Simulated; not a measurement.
# I on Nb(110), ontop start, 2x2 cell: photoemission fingerprints, part 4 of 4

Wanted: core-level shifts and unfolded surface bands for I on Nb(110), ontop start, 2x2 cell. Spin–orbit coupling is left out of the bands throughout.

DFT, PBE, plane-wave PAW, default files, scalar-relativistic.

So far, work function, upper face (eV): step 2 (the clean face) 4.48; step 3 (relaxing the atoms) 3.91; step 4 (layer-resolved bands, DOS and potential) 3.91.

### 5. Z+1 stand-in on atom 2

System of this step: Nb15MoI. The cell holds 17 atoms: 1 I, 1 Mo and 15 Nb. Its edges and angles: a = 6.620 Å, b = 5.733 Å, c = 24.772 Å, α = 90.0°, β = 90.0°, γ = 54.7°. It derives from Nb. Regions: ad, 1 atom (1 I); L1, 4 atoms (1 Mo and 3 Nb); L2, 4 atoms (4 Nb); L3, 4 atoms (4 Nb); rest, 4 atoms (4 Nb). Vacuum lies along c.

An atom with a screened core hole acts much like the next element, so total energies with that element on different sites give core-level shifts.

Input file input.yaml:

```yaml
crystal:
  lattice:
    - [6.62, 0.0, 0.0]
    - [3.31, 4.6810468915, 0.0]
    - [0.0, 0.0, 24.7715703372]
  atoms:
    - { symbol: I, position: [0.2477861672, 0.0, 0.6746417283] }
    - { symbol: Mo, position: [-0.0193001197, 0.0, 0.5839506637] }
    - { symbol: Nb, position: [0.5148050845, 0.0, 0.5840126259] }
    - { symbol: Nb, position: [-0.0068785045, 0.5088671318, 0.5828277999] }
    - { symbol: Nb, position: [0.5019886273, 0.4911328682, 0.5828277999] }
    - { symbol: Nb, position: [0.748761001, 0.499908705, 0.492315239] }
    - { symbol: Nb, position: [0.2486697059, 0.500091295, 0.492315239] }
    - { symbol: Nb, position: [0.748678874, 0.0, 0.4889660056] }
    - { symbol: Nb, position: [0.24891125, 0.0, 0.493293576] }
    - { symbol: Nb, position: [0.0, 0.0, 0.397250691] }
    - { symbol: Nb, position: [0.5, 0.0, 0.397250691] }
    - { symbol: Nb, position: [0.0, 0.5, 0.397250691] }
    - { symbol: Nb, position: [0.5, 0.5, 0.397250691] }
    - { symbol: Nb, position: [0.75, 0.5, 0.302766433] }
    - { symbol: Nb, position: [0.25, 0.5, 0.302766433] }
    - { symbol: Nb, position: [0.75, 0.0, 0.302766433] }
    - { symbol: Nb, position: [0.25, 0.0, 0.302766433] }
kpoints:
  mp_grid: { grid: [8, 8, 1] }
scf:
  occupations: { method: fermi_dirac, width: 0.05 }
  n_extra_bands: 16
hamiltonian:
  xc: pbe
  pseudopotentials: { kind: paw }
output:
  forces: true
  write_potential: true
  volumetric_format: []
efield:
  axis: 3
  dipole_correction: true
```

The run is started by

```console
$ dft run input.yaml --threads 8 --pin off --max-ram 20480MiB --backend cpu --events-out ev --progress --plain --runs-dir out
```

Numbers of over 12 decimals in the logs are rounded to 6 here.

The program printed:

```text
[...]
Crystal: 17 atoms, lattice volume = 767.635 Å³
Basis set: ecut = 420 eV, 15055 PW (Γ), exchange–correlation on 90×80×360 points (8 copies of the dense FFT grid, shifted against one another)
Bands: 129, of which v1, the nominal top of the filled ones, is band 113 counted from 1 (112 counted from 0)
Symmetry: 2 space group operations
[...]
k-points: 21 of 64 (time reversal used)
[...]
SCF iter   1: F=—  HF=-80747.972467 eV  |F-HF|=—  |Δ(HF+E_count)|=         —  Δρ=1.14e-2  dr2=2.10e1  ethr=1.77e-3  p=0.066 e·Å  D=1.55e-2 V/Å  ΔV_dip=-0.38 eV  dr2_dipole=3.26e0  V_vac-E_F(+/−)=4.38/4.77 eV  ⟨swp⟩=9.5  Hψ=12861  notcnv=0  defer=4
[...]
SCF iter   9: F=-80747.402116 eV  HF=-80747.402116 eV  |F-HF|=3.97e-9  |Δ(HF+E_count)|=   1.34e-7  Δρ=1.02e-6  dr2=1.70e-8  ethr=4.42e-11  p=0.107 e·Å  D=2.53e-2 V/Å  ΔV_dip=-0.63 eV  dr2_dipole=7.83e-11  V_vac-E_F(+/−)=3.90/4.53 eV  ⟨swp⟩=11.0  Hψ=19862  notcnv=0
SCF 1 converged in 9 iterations: F = -80747.402116 eV  dr2 = 1.70e-8
[...]
SCF converged after 9 iterations
Free energy (F): -80747.402116 eV
[...]
Internal energy: -80747.230698 eV  (E = F + TS)
E sigma→0 (E₀):  -80747.316407 eV
Entropy (-TS):   -0.171418 eV (-10.083 meV/atom)
Fermi energy:    4.786422 eV
Dipole field:    D = 0.025312 V/Å  (p = 0.107380 e·Å, saw-weighted, corrected)
Work function:   Φ+ = 3.9036 eV   Φ− = 4.5306 eV
[...]
--- Forces (eV/Å), atoms counted from 1 ---
  atom   1  I     -0.16945107     0.00000000    -0.34911757
  atom   2  Mo    -0.12656053     0.00000000    -0.59266562
  atom   3  Nb     0.07151343     0.00000000    -0.09179382
  atom   4  Nb     0.16807465     0.19306125     0.22531087
  atom   5  Nb     0.16807465    -0.19306125     0.22531087
  atom   6  Nb    -0.01081037     0.04340017     0.03289564
  atom   7  Nb    -0.01081037    -0.04340017     0.03289564
  atom   8  Nb     0.13538710    -0.00000000     0.39094644
  atom   9  Nb    -0.20989756     0.00000000     0.17571318
  atom  10  Nb     0.06751693    -0.00000000    -0.47531036
  atom  11  Nb    -0.08489919     0.00000000    -0.53079049
  atom  12  Nb    -0.00271223    -0.02380039    -0.34856816
  atom  13  Nb    -0.00271223     0.02380039    -0.34856816
  atom  14  Nb     0.00252994    -0.00373644     0.38389737
  atom  15  Nb     0.00252994     0.00373644     0.38389737
  atom  16  Nb    -0.01718427     0.00000000     0.40455915
  atom  17  Nb     0.01942174    -0.00000000     0.48143901
  max |Σ_I F_I| component: 5.14e-5 eV/Å
--- Band table (eV; the first three rows and the last of 21) ---
  k-point 0: bands = [... 109 lower, 4.9371, 4.9746, 5.0004, 5.1731, 5.3459, 5.5643, 6.1439, 6.2366, ... 12 higher]
  k-point 1: bands = [... 109 lower, 4.9243, 4.9768, 5.0099, 5.0692, 5.2640, 5.3923, 5.8379, 5.9151, ... 12 higher]
  k-point 2: bands = [... 109 lower, 4.7751, 4.8301, 4.8379, 4.9163, 5.0835, 5.1593, 5.2100, 5.3924, ... 12 higher]
  k-point 20: bands = [... 109 lower, 4.1380, 4.1519, 4.2641, 4.3172, 4.4504, 4.5922, 4.6796, 4.6920, ... 12 higher]
```

Elapsed: 48 s, on 8 threads of Arm Neoverse V2, shared host; peak memory 4.4 GiB.

This step gave:

```
free energy             : -80747.4021 eV
energy at zero smearing : -80747.3164 eV
smearing term TS        : 0.1714 eV
Fermi energy            : 4.786 eV
```

### 6. Z+1 stand-in on atom 3

System of this step: Nb15MoI. The cell holds 17 atoms: 1 I, 15 Nb and 1 Mo. Its edges and angles: a = 6.620 Å, b = 5.733 Å, c = 24.772 Å, α = 90.0°, β = 90.0°, γ = 54.7°. It derives from Nb. Regions: ad, 1 atom (1 I); L1, 4 atoms (3 Nb and 1 Mo); L2, 4 atoms (4 Nb); L3, 4 atoms (4 Nb); rest, 4 atoms (4 Nb). Vacuum lies along c.

The same swap on atom 3.

input.yaml, as its differences from that of step 5:

```diff
@@ -7,4 +7,4 @@
     - { symbol: I, position: [0.2477861672, 0.0, 0.6746417283] }
-    - { symbol: Mo, position: [-0.0193001197, 0.0, 0.5839506637] }
-    - { symbol: Nb, position: [0.5148050845, 0.0, 0.5840126259] }
+    - { symbol: Nb, position: [-0.0193001197, 0.0, 0.5839506637] }
+    - { symbol: Mo, position: [0.5148050845, 0.0, 0.5840126259] }
     - { symbol: Nb, position: [-0.0068785045, 0.5088671318, 0.5828277999] }
```

The program printed:

```text
[...]
Crystal: 17 atoms, lattice volume = 767.635 Å³
Basis set: ecut = 420 eV, 15055 PW (Γ), exchange–correlation on 90×80×360 points (8 copies of the dense FFT grid, shifted against one another)
Bands: 129, of which v1, the nominal top of the filled ones, is band 113 counted from 1 (112 counted from 0)
Symmetry: 2 space group operations
[...]
k-point 0: bands = [... 109 lower, 4.9353, 4.9743, 5.0014, 5.1765, 5.3446, 5.5641, 6.1435, 6.2372, ... 12 higher]
  k-point 1: bands = [... 109 lower, 4.9234, 4.9801, 5.0089, 5.0728, 5.2636, 5.3923, 5.8378, 5.9155, ... 12 higher]
  k-point 2: bands = [... 109 lower, 4.7790, 4.8305, 4.8378, 4.9191, 5.0824, 5.1597, 5.2102, 5.3928, ... 12 higher]
  k-point 20: bands = [... 109 lower, 4.1373, 4.1505, 4.2657, 4.3180, 4.4507, 4.5929, 4.6796, 4.6926, ... 12 higher]
[key lines of the parts left out:]
SCF converged after 9 iterations
Free energy (F): -80747.403683 eV
Fermi energy:    4.786835 eV
Dipole field:    D = 0.025357 V/Å  (p = 0.107570 e·Å, saw-weighted, corrected)
Work function:   Φ+ = 3.9024 eV   Φ− = 4.5305 eV
```

Run time: 49 s. Hardware: 8 threads; peak memory 4.4 GiB.

Numbers from this step:

| Item | Value |
| --- | --- |
| free energy | -80747.4037 eV |
| energy at zero smearing | -80747.3180 eV |
| Fermi energy | 4.787 eV |

### 7. Z+1 stand-in on atom 10

System of this step: Nb15MoI. The cell holds 17 atoms: 1 I, 15 Nb and 1 Mo. Cell: a = 6.620 Å, b = 5.733 Å, c = 24.772 Å, α = 90.0°, β = 90.0°, γ = 54.7°. It derives from Nb. Regions: ad, 1 atom (1 I); L1, 4 atoms (4 Nb); L2, 4 atoms (4 Nb); L3, 4 atoms (1 Mo and 3 Nb); rest, 4 atoms (4 Nb). Vacuum lies along c.

The same swap on atom 10.

input.yaml, as its differences from that of step 6:

```diff
@@ -8,3 +8,3 @@
     - { symbol: Nb, position: [-0.0193001197, 0.0, 0.5839506637] }
-    - { symbol: Mo, position: [0.5148050845, 0.0, 0.5840126259] }
+    - { symbol: Nb, position: [0.5148050845, 0.0, 0.5840126259] }
     - { symbol: Nb, position: [-0.0068785045, 0.5088671318, 0.5828277999] }
@@ -15,3 +15,3 @@
     - { symbol: Nb, position: [0.24891125, 0.0, 0.493293576] }
-    - { symbol: Nb, position: [0.0, 0.0, 0.397250691] }
+    - { symbol: Mo, position: [0.0, 0.0, 0.397250691] }
     - { symbol: Nb, position: [0.5, 0.0, 0.397250691] }
```

The program printed:

```text
[...]
Crystal: 17 atoms, lattice volume = 767.635 Å³
Basis set: ecut = 420 eV, 15055 PW (Γ), exchange–correlation on 90×80×360 points (8 copies of the dense FFT grid, shifted against one another)
Bands: 129, of which v1, the nominal top of the filled ones, is band 113 counted from 1 (112 counted from 0)
Symmetry: 2 space group operations
[...]
k-point 0: bands = [... 109 lower, 4.9388, 4.9919, 5.0388, 5.1530, 5.3277, 5.5439, 6.1883, 6.2592, ... 12 higher]
  k-point 1: bands = [... 109 lower, 4.9105, 4.9625, 5.0215, 5.0554, 5.2507, 5.3657, 5.8304, 5.9342, ... 12 higher]
  k-point 2: bands = [... 109 lower, 4.7644, 4.8138, 4.8424, 4.9082, 5.1140, 5.1947, 5.2392, 5.3583, ... 12 higher]
  k-point 20: bands = [... 109 lower, 4.1333, 4.1644, 4.3101, 4.3231, 4.4518, 4.6022, 4.6928, 4.7094, ... 12 higher]
[key lines of the parts left out:]
SCF converged after 9 iterations
Free energy (F): -80747.671822 eV
Fermi energy:    4.796779 eV
Dipole field:    D = 0.024549 V/Å  (p = 0.104143 e·Å, saw-weighted, corrected)
Work function:   Φ+ = 3.9011 eV   Φ− = 4.5092 eV
```

Elapsed: 49 s, on 8 threads; peak memory 4.4 GiB.

Numbers from this step:

| Item | Value |
| --- | --- |
| free energy | -80747.6718 eV |
| energy at zero smearing | -80747.5869 eV |
| smearing term TS | 0.1698 eV |
| Fermi energy | 4.797 eV |

### 8. Shifts from the Z+1 runs

An atom with a screened core hole acts like the next element, so the difference of two such total energies is the shift between the two sites; positive is more bound. Shifts count from the last listed atom of each element.

| atom | region | replaced by | shell meant | free energy (eV) | shift (eV) |
| --- | --- | --- | --- | --- | --- |
| Nb2 | layer 1 | Mo | 3d | -80747.402 | +0.27 |
| Nb3 | layer 1 | Mo | 3d | -80747.404 | +0.27 |
| Nb10 | layer 3 | Mo | 3d | -80747.672 | +0.00 |

The stand-in's nearest image is 5.7 Å away. The method gives no absolute levels and the same shift for every shell of an atom.

### 9. Other settings

This step: DFT, PBE, plane-wave PAW, default files, scalar-relativistic; changed: kpoints.mp_grid.grid = [6, 6, 1], hamiltonian.hubbard = {"sites": [{"species": "Nb", "l": "d", "u_eff": 5.0}], "double_counting": "fll"}.

System of this step: Nb16I. The cell holds 17 atoms: 1 I and 16 Nb. Its edges and angles: a = 6.620 Å, b = 5.733 Å, c = 24.772 Å, α = 90.0°, β = 90.0°, γ = 54.7°. It derives from Nb. How the cell was made: adsorbate; added: I; site: ontop; coverage 0.25 monolayer; cell: 2x2; on one face. Regions: ad, 1 atom (1 I); L1, 4 atoms (4 Nb); L2, 4 atoms (4 Nb); L3, 4 atoms (4 Nb); rest, 4 atoms (4 Nb). Vacuum lies along c.

Other settings are tried.

input.yaml, as its differences from that of step 7:

```diff
@@ -15,3 +15,3 @@
     - { symbol: Nb, position: [0.24891125, 0.0, 0.493293576] }
-    - { symbol: Mo, position: [0.0, 0.0, 0.397250691] }
+    - { symbol: Nb, position: [0.0, 0.0, 0.397250691] }
     - { symbol: Nb, position: [0.5, 0.0, 0.397250691] }
@@ -24,6 +24,6 @@
 kpoints:
-  mp_grid: { grid: [8, 8, 1] }
+  mp_grid: { grid: [6, 6, 1] }
 scf:
   occupations: { method: fermi_dirac, width: 0.05 }
-  n_extra_bands: 16
+  n_extra_bands: 21
 hamiltonian:
@@ -31,2 +31,3 @@
   pseudopotentials: { kind: paw }
+  hubbard: { sites: [{ species: Nb, l: d, u_eff: 5.0 }], double_counting: fll }
 output:
@@ -35,2 +36,13 @@
   volumetric_format: []
+  dos:
+    projected:
+      site_lists:
+        adsorbate: [0]
+        layer_1: [1, 2, 3, 4]
+        layer_2: [5, 6, 7, 8]
+        layer_3: [9, 10, 11, 12]
+        other_layers: [13, 14, 15, 16]
+    de: 0.05
+    e_range: [-30, 12]
+    method: { smearing: { sigma: 0.15, scheme: gaussian } }
 efield:
```

The program printed:

```text
I: projections on atomic orbitals take those of the free atom [Kr] 4d10 5s2 5p5, of charge +0.00 (hamiltonian.pseudopotentials.projection_atoms); the dataset's partial waves leave at most 9.4e-6 of an orbital's norm unspanned inside its sphere
Nb: projections on atomic orbitals take those of the free atom [Ar 3d10] 4s2 4p6 4d4 5s1, of charge +0.00 (hamiltonian.pseudopotentials.projection_atoms); the dataset's partial waves leave at most 4.9e-6 of an orbital's norm unspanned inside its sphere
scf.n_extra_bands = 21 over 113 filled bands (N_el = 225.0): the run solves 134 bands
Engine: dft, aarch64-unknown-linux-gnu
Pseudopotentials: kind: paw
Pseudopotential: I, paw, valence charge 17, recommended cutoff 420 eV (normal), I.paw
Pseudopotential: Nb, paw, valence charge 13, recommended cutoff 420 eV (normal), Nb.paw
Functional definition: PBE
  parameter kappa = 0.804
  parameter beta = 0.066725
  exchange = pbe_x(kappa = kappa, mu = beta*pi^2/3)
  correlation = pbe_c(beta = beta)
Crystal: 17 atoms, lattice volume = 767.635 Å³
Basis set: ecut = 420 eV, 15055 PW (Γ), exchange–correlation on 90×80×360 points (8 copies of the dense FFT grid, shifted against one another)
Bands: 134, of which v1, the nominal top of the filled ones, is band 113 counted from 1 (112 counted from 0)
Symmetry: 2 space group operations
Space group: Cm (ITA 8), of the structure as read, at distance tolerance 9.2e-5 Å
k-points: 13 of 36 (time reversal used)
Non-local potential: I, projectors of the file, l = 0: 2, l = 1: 2, l = 2: 2, l = 3: 2
Non-local potential: Nb, projectors of the file, l = 0: 3, l = 1: 2, l = 2: 2, l = 3: 1
PAW form: soft (Blöchl's): semilocal exchange-correlation on the pseudo side does not see the compensation charge
PAW one-centre angular grid: I, 590 points (default); XC on 64 Gauss nodes
PAW one-centre angular grid: Nb, 590 points (default); XC on 64 Gauss nodes
Initial density: superposition of atomic densities (neutral atoms: chi_scale 0, normalization atom)
Initial wavefunctions: pseudopotential atomic-orbital guess
Functional: x = pbe(κ = 0.804, μ = 0.219515), c = pbe(β = 0.066725)
SCF iter   1: F=—  HF=-80261.298662 eV  |F-HF|=—  |Δ(HF+E_count)|=         —  Δρ=5.75e-2  dr2=1.90e2  ethr=3.10e-3  p=-0.000 e·Å  D=-1.01e-6 V/Å  ΔV_dip=0.00 eV  dr2_dipole=2.80e0  V_vac-E_F(+/−)=6.19/6.19 eV  ⟨swp⟩=9.1  Hψ=8268  notcnv=0  defer=14
efield: sawtooth ramp at fractional position 0.9387 (placed from the atoms, in the widest stretch of the axis that holds none; the zero of the levels goes with the place), width 0.1000; the density the first Hamiltonian is built on has a dipole p = -0.000 e·Å; the dipole correction subtracts the counter field D = -1.01e-6 V/Å, which shifts the + side's vacuum level by +0.00 eV against the − side's; the planar-averaged density in the ramp window peaks in size at 3.3e-6 e/Å³
[...]
SCF iter   7: F=—  HF=-80247.535595 eV  |F-HF|=—  |Δ(HF+E_count)|=   6.67e-2  Δρ=2.99e-3  dr2=2.15e-1  ethr=1.50e-4  p=0.095 e·Å  D=2.23e-2 V/Å  ΔV_dip=-0.55 eV  dr2_dipole=9.59e-2  V_vac-E_F(+/−)=3.76/4.31 eV  ⟨swp⟩=3.5  Hψ=3223  notcnv=0  defer=74
SCF iter   8: F=—  HF=-80247.578474 eV  |F-HF|=—  |Δ(HF+E_count)|=   4.29e-2  Δρ=2.54e-3  dr2=1.44e-1  ethr=9.57e-5  p=0.076 e·Å  D=1.80e-2 V/Å  ΔV_dip=-0.45 eV  dr2_dipole=7.47e-3  V_vac-E_F(+/−)=3.82/4.26 eV  ⟨swp⟩=2.5  Hψ=3152  notcnv=0  defer=73
SCF iter   9: F=—  HF=-80247.628202 eV  |F-HF|=—  |Δ(HF+E_count)|=   4.97e-2  Δρ=2.24e-3  dr2=1.30e-1  ethr=6.38e-5  p=0.063 e·Å  D=1.49e-2 V/Å  ΔV_dip=-0.37 eV  dr2_dipole=3.31e-2  V_vac-E_F(+/−)=3.81/4.18 eV  ⟨swp⟩=3.2  Hψ=3360  notcnv=0  defer=74
SCF iter  10: F=—  HF=-80247.660016 eV  |F-HF|=—  |Δ(HF+E_count)|=   3.18e-2  Δρ=2.43e-3  dr2=3.18e-1  ethr=5.80e-5  p=0.048 e·Å  D=1.13e-2 V/Å  ΔV_dip=-0.28 eV  dr2_dipole=1.02e-1  V_vac-E_F(+/−)=3.85/4.13 eV  ⟨swp⟩=2.7  Hψ=3504  notcnv=0  defer=76  recentre
[...]
Mixer restart at iter 53: flushing history
iteration 53: the SCF's residuals had fallen too slowly under its mixing. It goes on by minimising its free energy, and can end on another state than longer mixing would; under `scf.algorithm: density_mixing` no SCF does so, but by `scf.convergence.dm_fallback`
SCF iter  54: F=—  HF=-80247.696597 eV  |F-HF|=—  |Δ(HF+E_count)|=   3.04e-3  Δρ=2.64e-4  dr2=2.85e-4  ethr=7.48e-8  p=0.064 e·Å  D=1.51e-2 V/Å  ΔV_dip=-0.37 eV  dr2_dipole=5.99e-6  V_vac-E_F(+/−)=3.81/4.19 eV  ⟨swp⟩=12.3  Hψ=13003  notcnv=0
SCF iter  55: F=—  HF=-80247.852013 eV  |F-HF|=—  |Δ(HF+E_count)|=   1.55e-1  Δρ=2.29e-3  dr2=1.46e0  ethr=7.48e-8  p=0.089 e·Å  D=2.10e-2 V/Å  ΔV_dip=-0.52 eV  dr2_dipole=6.55e-1  V_vac-E_F(+/−)=3.74/4.26 eV  ⟨swp⟩=12.7  Hψ=10887  notcnv=0
SCF iter  56: F=—  HF=-80247.846404 eV  |F-HF|=—  |Δ(HF+E_count)|=   5.61e-3  Δρ=6.34e-4  dr2=4.37e-2  ethr=7.48e-8  p=0.063 e·Å  D=1.48e-2 V/Å  ΔV_dip=-0.37 eV  dr2_dipole=1.07e-2  V_vac-E_F(+/−)=3.84/4.20 eV  ⟨swp⟩=11.6  Hψ=10750  notcnv=0
SCF iter  57: F=—  HF=-80247.848876 eV  |F-HF|=—  |Δ(HF+E_count)|=   2.47e-3  Δρ=1.90e-4  dr2=1.07e-3  ethr=7.48e-8  p=0.063 e·Å  D=1.48e-2 V/Å  ΔV_dip=-0.37 eV  dr2_dipole=6.50e-5  V_vac-E_F(+/−)=3.81/4.17 eV  ⟨swp⟩=10.2  Hψ=10187  notcnv=0
SCF iter  58: F=—  HF=-80247.849404 eV  |F-HF|=—  |Δ(HF+E_count)|=   5.28e-4  Δρ=7.18e-5  dr2=1.63e-4  ethr=7.48e-8  p=0.063 e·Å  D=1.49e-2 V/Å  ΔV_dip=-0.37 eV  dr2_dipole=1.24e-5  V_vac-E_F(+/−)=3.81/4.18 eV  ⟨swp⟩=8.6  Hψ=7364  notcnv=0
SCF iter  59: F=—  HF=-80247.849528 eV  |F-HF|=—  |Δ(HF+E_count)|=   1.24e-4  Δρ=3.96e-5  dr2=6.06e-5  ethr=7.23e-8  p=0.063 e·Å  D=1.48e-2 V/Å  ΔV_dip=-0.37 eV  dr2_dipole=3.19e-7  V_vac-E_F(+/−)=3.81/4.18 eV  ⟨swp⟩=6.5  Hψ=5991  notcnv=0
SCF iter  60: F=—  HF=-80247.849572 eV  |F-HF|=—  |Δ(HF+E_count)|=   4.45e-5  Δρ=1.51e-5  dr2=7.38e-6  ethr=2.69e-8  p=0.062 e·Å  D=1.47e-2 V/Å  ΔV_dip=-0.36 eV  dr2_dipole=2.54e-7  V_vac-E_F(+/−)=3.81/4.17 eV  ⟨swp⟩=5.7  Hψ=5430  notcnv=0
SCF iter  61: F=—  HF=-80247.849581 eV  |F-HF|=—  |Δ(HF+E_count)|=   8.78e-6  Δρ=1.21e-5  dr2=3.47e-6  ethr=3.28e-9  p=0.063 e·Å  D=1.47e-2 V/Å  ΔV_dip=-0.37 eV  dr2_dipole=9.09e-10  V_vac-E_F(+/−)=3.81/4.18 eV  ⟨swp⟩=4.0  Hψ=5428  notcnv=0
SCF iter  62: F=—  HF=-80247.849584 eV  |F-HF|=—  |Δ(HF+E_count)|=   2.36e-6  Δρ=5.97e-6  dr2=9.77e-7  ethr=1.54e-9  p=0.063 e·Å  D=1.47e-2 V/Å  ΔV_dip=-0.37 eV  dr2_dipole=1.00e-7  V_vac-E_F(+/−)=3.81/4.18 eV  ⟨swp⟩=3.2  Hψ=4729  notcnv=0
```

It took 8.9 min on 8 threads; peak memory 6.1 GiB.

Residual by cycle:

cycle, log10 residual and a bar from the least value:
```
        1        2.3 ##############################
        7       -0.7 ###################
       12       -1.9 ###############
       18       -2.5 #############
       23       -3.0 ###########
       29       -3.1 ###########
       34       -3.7 #########
       40       -3.7 ########
       45       -3.8 ########
       51       -3.7 ########
       56       -1.4 #################
       62       -6.0
```

The run was cut off at its time limit.

After 62 cycles the residual stands at 9.8e-7.

### 10. Results

```yaml
work_function: 3.91 eV (other face 4.53 eV)
change_from_the_clean_face: -0.57 eV
nb_4d_centre_of_the_filled_part_above_minus_10_ev_from_the_plotted_curve_layer_1: -1.67 eV
nb_4d_centre_of_the_filled_part_above_minus_10_ev_from_the_plotted_curve_layer_3: -1.69 eV
nb_core_shifts_among_the_listed_atoms_from_the_last_listed_one: +0.00 to +0.27 eV
```

In words: The Fermi level of I on Nb(110), ontop start, 2x2 cell lies 3.91 eV (other face 4.53 eV) below the vacuum, a change of -0.57 eV from the clean face. Only the strongest levels a point were stored, too few to count surface states. The group slid 1.6 Å sideways from its starting site. After relaxation I1 stands 2.26 Å above the top layer, bonded to 4 Nb atoms at 2.86 to 3.29 Å. The bare lower face differs from the lower face of the clean 1×1 slab by 0.00 eV, a measure of the error from mesh and slab. Core shifts by the Z+1 route: Nb +0.00 to +0.27 eV. Among the sites run, the most bound Nb 3d level is that of Nb2 (layer 1), tied with Nb3, bonded to 10 Nb and 1 I; the least bound, 0.27 eV shallower, that of Nb10 (layer 3), bonded to 14 Nb. At 21.2 eV the valence spectrum has its highest listed peaks within 10.8 eV at 1.3 eV (Nb 4d), 2.4 eV (Nb 4d) and 4.2 eV (I 5p). At 1486.7 eV the valence spectrum has its highest listed peaks within 13 eV at 1.3 eV (Nb 4d), 2.4 eV (Nb 4d) and 4.3 eV (I 5p). The shell named is the one with most of the intensity, cross sections included, not always the one with most states there. In the main run, from 1486.7 eV towards hard X-rays the I 5s share grows by 10 points, as its cross section falls more slowly with photon energy than those of the shells it gains on. The window's lower edge cuts through the Nb 4p line, so its counts, centres and shares of the area are artefacts of the cut. Spin–orbit coupling is left out, which matters for the heavy atoms here. The slab's own atoms span 7.0 Å, so bulk bands appear as a few quantum-well levels, and states of the two faces can mix.

[Logs are printed without paths, hosts, clocks, repeated set-up lines and the standing remarks that a program may print on its own settings, such as how far it seeks lower states.]

[Hosts, paths, dates, database ids (printed as entryN), source tags and the programs' standing remarks are cut or masked in the printed files.]

[Maps of the electrostatic potential energy from the program leave out the sawtooth potential of an applied field or a dipole correction, so their vacuum need not be flat; work functions include it.]
